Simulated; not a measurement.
# BaAs2Rh2 (I4/mmm): electron–phonon coupling and resistivity, part 2 of 3

Question: is the lattice of BaAs2Rh2 (I4/mmm) stable, and if so, what are its coupling constant and resistivity?

DFT PBEsol, scalar-relativistic, plane waves, PAW.

So far. Step 3 (Relaxation): The largest force is now 1.9e-4 eV/Å and the largest stress component 0.022 GPa. Step 4 (Tight relaxation): The largest force is now 9.9e-4 eV/Å and the largest stress component 0.0043 GPa, small enough for phonons. The relaxed cell has a = 4.015, c = 12.801 Å (conventional setting).

### Step 5. Resistivity: q 3×3×3, k 9×9×9, scattering 16×16×16

Phonons, couplings and the Boltzmann equation in one run.

input.yaml reads:

```yaml
crystal:
  lattice:
    - [-2.0074897223, 2.0074897223, 6.4007207375]
    - [2.0074897223, -2.0074897223, 6.4007207375]
    - [2.0074897223, 2.0074897223, -6.4007207375]
  atoms:
    - { symbol: Ba, position: [0.0, 0.0, 0.0] }
    - { symbol: As, position: [0.3577708587, 0.3577708587, 0.0] }
    - { symbol: As, position: [0.6422291413, 0.6422291413, 0.0] }
    - { symbol: Rh, position: [0.75, 0.25, 0.5] }
    - { symbol: Rh, position: [0.25, 0.75, 0.5] }
kpoints:
  mp_grid: { grid: [9, 9, 9] }
hamiltonian:
  xc: pbesol
scf:
  occupations: { method: methfessel_paxton, width: 0.2 }
output:
  eigenvalues: true
phonons:
  method: dfpt
  qmesh: [3, 3, 3]
  temperatures: { t_max: 1000, t_step: 50 }
  qpath:
    path:
      - [0.0, 0.0, 0.0]
      - [0.0, 0.0, 0.5]
      - [0.25, 0.25, 0.25]
      - [0.0, 0.5, 0.0]
      - [0.0, 0.0, 0.0]
      - [0.5, 0.5, -0.5]
    npoints: 6
  electrical_resistivity:
    mesh: [16, 16, 16]
    temperatures: [20.0, 50.0, 80.0, 100.0, 150.0, 200.0, 273.0, 300.0, 400.0, 500.0, 600.0, 800.0]
  superconductivity: { mesh: [16, 16, 16] }
```

The run is started by

```bash
> dft run input.yaml --threads 16 --pin off --max-ram 61440MiB --backend cuda --events-out ev --progress --plain --runs-dir out
```

Numbers of over 12 decimals in the logs are rounded to 6 here.

Log:

```text
Warning: phonons: the dynamical matrix that this run interpolates holds no multipole term above the dipole-dipole one, and a site of this crystal is no centre of inversion, so its interpolated transverse optical and acoustic branches and sound speeds can stay off near Gamma, and the density of states and the thermodynamics with them. What a run solves at a wave vector of phonons.qpoints, Gamma apart, where the deck admits one, is free of this, and under fd what a larger phonons.supercell samples
[...]
Crystal: 5 atoms, lattice volume = 103.180 Å³
Basis set: ecut = 420 eV, 1993 PW (Γ), exchange–correlation on 96×96×96 points (8 copies of the dense FFT grid, shifted against one another)
Bands: 45, of which v1, the nominal top of the filled ones, is band 37 counted from 1 (36 counted from 0)
Symmetry: 16 space group operations
k-points: 75 of 729
[...]
SCF iter   1: F=—  HF=-28170.383875 eV  |F-HF|=—  |Δ(HF+E_count)|=         —  Δρ=7.64e-3  dr2=7.27e-2  ethr=1.77e-3  ⟨swp⟩=8.2  Hψ=14071  notcnv=0
[...]
SCF iter   2: F=—  HF=-28170.373390 eV  |F-HF|=—  |Δ(HF+E_count)|=   1.05e-2  S|Δr|=    0.00e0  Δρ=3.28e-3  dr2=1.70e-2  ethr=9.82e-5  ⟨swp⟩=2.0  Hψ=4232  notcnv=0
[...]
SCF iter  12: F=-28170.371529 eV  HF=-28170.371529 eV  |F-HF|=3.64e-12  |Δ(HF+E_count)|=  3.64e-12  S|Δr|=    0.00e0  Δρ=2.03e-8  dr2=3.94e-13  ethr=1.00e-12  ⟨swp⟩=10.7  Hψ=18221  notcnv=0
SCF 1 converged in 12 iterations: F = -28170.371529 eV  dr2 = 3.94e-13
[...]
iter 1 solved again at ethr=1.61e-6 eV; its pass at ethr=3.10e-3 eV (dr2=1.19e-3 eV) is discarded
SCF iter   1: F=—  HF=-28170.371140 eV  |F-HF|=—  |Δ(HF+E_count)|=         —  Δρ=3.83e-6  dr2=8.62e-9  ethr=1.61e-6  ⟨swp⟩=3.1  Hψ=21763  notcnv=0
[...]
SCF 2 converged in 10 iterations: F = -28170.371529 eV  dr2 = 6.49e-15
[...]
SCF 3 converged in 12 iterations: F = -28170.371529 eV  dr2 = 3.93e-13
[...]
SCF converged after 12 iterations
[...]
the resistivity is that of a variational response, whose dependence on the energy is improved iteratively
  at the Fermi level of each mesh (of a tensor a third of its trace):
           mesh   spin    states/(eV spin)  plasma energy (eV)         λ      λ_tr    ħω_log (meV)
       16×16×16                     1.5695              4.1238    0.4745    0.5255          12.914
          8×8×8                     1.5107              3.9041    0.4805    0.5302          12.937
          4×4×4                     1.5871              3.6713    0.5043    0.5862          13.059
  resistivity on the deck's mesh, µΩ·cm:
     T (K)       trace/3  mesh converged            xx            yy            zz    lowest order   relaxation time
     20.00     1.4738e-1              no     1.4335e-1     1.4334e-1     1.5544e-1       2.4079e-1         1.5193e-1
     50.00      2.6451e0              no      2.6181e0      2.6181e0      2.6990e0        3.0628e0          2.6546e0
     80.00      6.5401e0              no      6.4983e0      6.4983e0      6.6237e0        7.0539e0          6.5899e0
    100.00      9.2968e0              no      9.2585e0      9.2585e0      9.3735e0        9.8258e0          9.3793e0
    150.00      1.6109e1              no      1.6087e1      1.6087e1      1.6154e1        1.6679e1          1.6271e1
    200.00      2.2718e1              no      2.2700e1      2.2700e1      2.2754e1        2.3374e1          2.2954e1
    273.00      3.2180e1              no      3.2144e1      3.2144e1      3.2253e1        3.3009e1          3.2519e1
    300.00      3.5661e1              no      3.5611e1      3.5611e1      3.5760e1        3.6560e1          3.6037e1
    400.00      4.8562e1              no      4.8432e1      4.8432e1      4.8821e1        4.9747e1          4.9075e1
    500.00      6.1560e1              no      6.1303e1      6.1303e1      6.2074e1        6.3070e1          6.2218e1
    600.00      7.4718e1              no      7.4278e1      7.4278e1      7.5597e1        7.6610e1          7.5521e1
    800.00      1.0163e2              no      1.0059e2      1.0059e2      1.0371e2        1.0457e2          1.0272e2
  mean free path at 20 K (of a tensor a third of its trace): 1271 nm by what each carries, 986 by the Fermi surface alone
[...]
Hall coefficient in a weak field at 800 K (a third of the trace): -5.709e-11 m³/C (as a tensor it moves by 43.8 % between the two finest meshes); by each state's relaxation time: -4.782e-11 m³/C; by a constant relaxation time: (none: it, or that of a finer mesh, parts from a neighbouring mesh's by over half of the finer one's)
  the resistivity times a path that all electrons share, by the Fermi surface of the deck's mesh alone (a third of the trace): 1.452e-15 Ω·m²
  not converged in the mesh (λ; the resistivity at 20 K by 12.36 %; the resistivity at 50 K by 18.42 %; the resistivity at 80 K by 19.06 %; the resistivity at 100 K by 18.99 %; the resistivity at 150 K by 18.87 %; the resistivity at 200 K by 18.88 %; the resistivity at 273 K by 18.71 %; the resistivity at 300 K by 18.63 %; the resistivity at 400 K by 17.94 %; the resistivity at 500 K by 17.18 %; the resistivity at 60 [...]
  vibrations of 27 cells: unjudged by the run; compare a larger repeat
  the changes of the potential over all sites missed a rigid shift's by 0.00 % (the site terms' by 0.09 %)
  at the force constants' own smearing the fine mesh and the k-points of their solves give squared frequencies that differ by 3.6 % of the larger at the most, at (0, 0, 0.3333)
--- Superconductivity: potentials and phonons of a 3×3×3 supercell ---
           mesh         λ    ħω_log (meV)  μ* declared at (meV)
       16×16×16    0.4745          12.914               16.212
          8×8×8    0.4805          12.937               16.053
          4×4×4    0.5043          13.059               16.074
  λ by the species' shares of the modes' patterns: Ba 0.1200, As 0.1850, Rh 0.1694
  with the Fermi level up to 33.1 meV (the hardest mode) off, states and modes as they are: density of states 1.4924 to 1.5944 /eV of one spin and cell, λ 0.4714 to 0.4832
  transition temperature on the deck's mesh (K), isotropic and anisotropic, restricted to the Fermi surface (FSR) and over the full bandwidth (FBW), and the last with the density of states resolved in a narrower window:
        μ*   McMillan   Allen–Dynes      iso. FSR      iso. FBW    aniso. FSR    aniso. FBW  narrow window
      0.08      2.001         2.048         1.846         1.847         2.277         2.280          2.281
      0.10      1.468         1.499         1.313         1.314         1.720         1.720          1.722
      0.12      1.024         1.043         0.891         0.891         1.265         1.263          1.264
      0.13      0.836         0.851         0.718         0.719         1.073         1.070          1.071
      0.14      0.670         0.682         0.570         0.570         0.903         0.899          0.900
      0.16      0.404         0.411         0.340         0.339         0.625         0.620          0.621
      0.20      0.102         0.103    none_found    none_found         0.272         0.268          0.268
  none_found: no transition down to 0.1 K
  isotope coefficients −∂ln Tc/∂ln M under μ* = 0.13, the force constants as they are, of the isotropic transitions restricted to the Fermi surface and over the full bandwidth: Ba 0.115 and 0.115, As 0.081 and 0.081, Rh 0.116 and 0.116
  gaps at the Fermi level over the full bandwidth under μ* = 0.1, 0.430 K: 0.026 to 0.372 meV
[...]
not converged in the mesh (the transition temperature): between neighbouring meshes, the two finest first, λ moves by 1.25 % and 4.97 % and the anisotropic transition temperature over the full bandwidth at μ* = 0.13 by 6.46 % and 51.10 %; converged means that the two finest part by at most 2.00 % and 5.00 %
  vibrations of 27 cells: unjudged by the run; compare a larger repeat
[...]
```

It took 1.7 min on 1 × NVIDIA GB200 with 16 threads of Arm Neoverse V2, shared host; peak memory 8.7 GiB.

In the SCF lines HF is the Harris–Foulkes energy and dr2 the Hartree energy of the density residual, in eV; the loop may stop once dr2 is under the threshold and the program's other checks hold. Hψ counts applications of the Hamiltonian.

Numbers from this step:

| Property | Result |
| --- | --- |
| zero-point energy | 0.1415 eV/cell |
| share of imaginary modes in the plain interpolation between solved wavevectors | 0 |
| highest frequency, solved or plainly interpolated | 266.8 cm⁻¹ |
| Debye temperature (second moment) | 311 K |
| resistivity at 300 K | 35.66 μΩ cm, mean of the axes |
| coupling constant λ | 0.4745 |
| density of states at the Fermi level | 1.569 states/eV a spin and cell |
| log mean phonon energy ħω_log | 12.91 meV |
| transport coupling constant λ_tr | 0.5258, 0.5258, 0.5248 (xx, yy, zz) |
| Drude plasma energy | 4.099, 4.099, 4.173 eV (xx, yy, zz) |
| resistivity times mean free path | 14.23, 14.23, 15.09 × 10⁻¹⁶ Ω m² (xx, yy, zz) |
| second-moment phonon energy ħω₂ | 16.21 meV |

Some points of the scattering mesh along the symmetry lines, up to three branches each (those of largest λ), at most 39 rows; the frequencies are those of the scattering step, which can differ from the solved and plainly interpolated ones; single rows converge slowly. Mode couplings:

| q1 | q2 | q3 | branch | ħω (meV) | λ_q | half width (meV) |
| --- | --- | --- | --- | --- | --- | --- |
| 0 | 0 | 0.375 | 1 | 7.5 | 0.143 | 0.0396 |
| 0 | 0 | 0.375 | 6 | 14.39 | 0.085 | 0.0867 |
| 0 | 0 | 0.375 | 7 | 15.76 | 0.136 | 0.166 |
| 0.1875 | 0.3125 | 0.1875 | 3 | 8.87 | 0.0785 | 0.0305 |
| 0.1875 | 0.3125 | 0.1875 | 6 | 13.77 | 0.12 | 0.112 |
| 0.1875 | 0.3125 | 0.1875 | 7 | 15.68 | 0.0712 | 0.0863 |
| 0 | 0.3125 | 0 | 1 | 6.49 | 0.0496 | 0.0103 |
| 0 | 0.3125 | 0 | 6 | 11.63 | 0.0512 | 0.0341 |
| 0 | 0.3125 | 0 | 8 | 18.3 | 0.0605 | 0.0999 |
| 0.125 | 0.125 | -0.125 | 7 | 16.56 | 0.0695 | 0.094 |
| 0.125 | 0.125 | -0.125 | 8 | 16.56 | 0.0695 | 0.094 |
| 0.125 | 0.125 | -0.125 | 13 | 30.79 | 0.201 | 0.941 |
| 0.5 | 0.5 | -0.5 | 6 | 8.74 | 0.163 | 0.0615 |
| 0.5 | 0.5 | -0.5 | 7 | 17.22 | 0.0726 | 0.106 |
| 0.5 | 0.5 | -0.5 | 10 | 27.55 | 0.162 | 0.608 |

By its own test the run is not converged in the mesh. λ = 0.474 and 35.7 μΩ cm at 300 K. The run's own test puts 19 % between its two finest meshes on the component of the resistivity at 300 K that moves most, so it is not converged.

[end of part 2 of 3]

[Logs are printed without paths, hosts, clocks, repeated set-up lines and the standing remarks that a program may print on its own settings, such as how far it seeks lower states.]

[Hosts, paths, dates, database ids (printed as entryN), source tags and the programs' standing remarks are cut or masked in the printed files.]
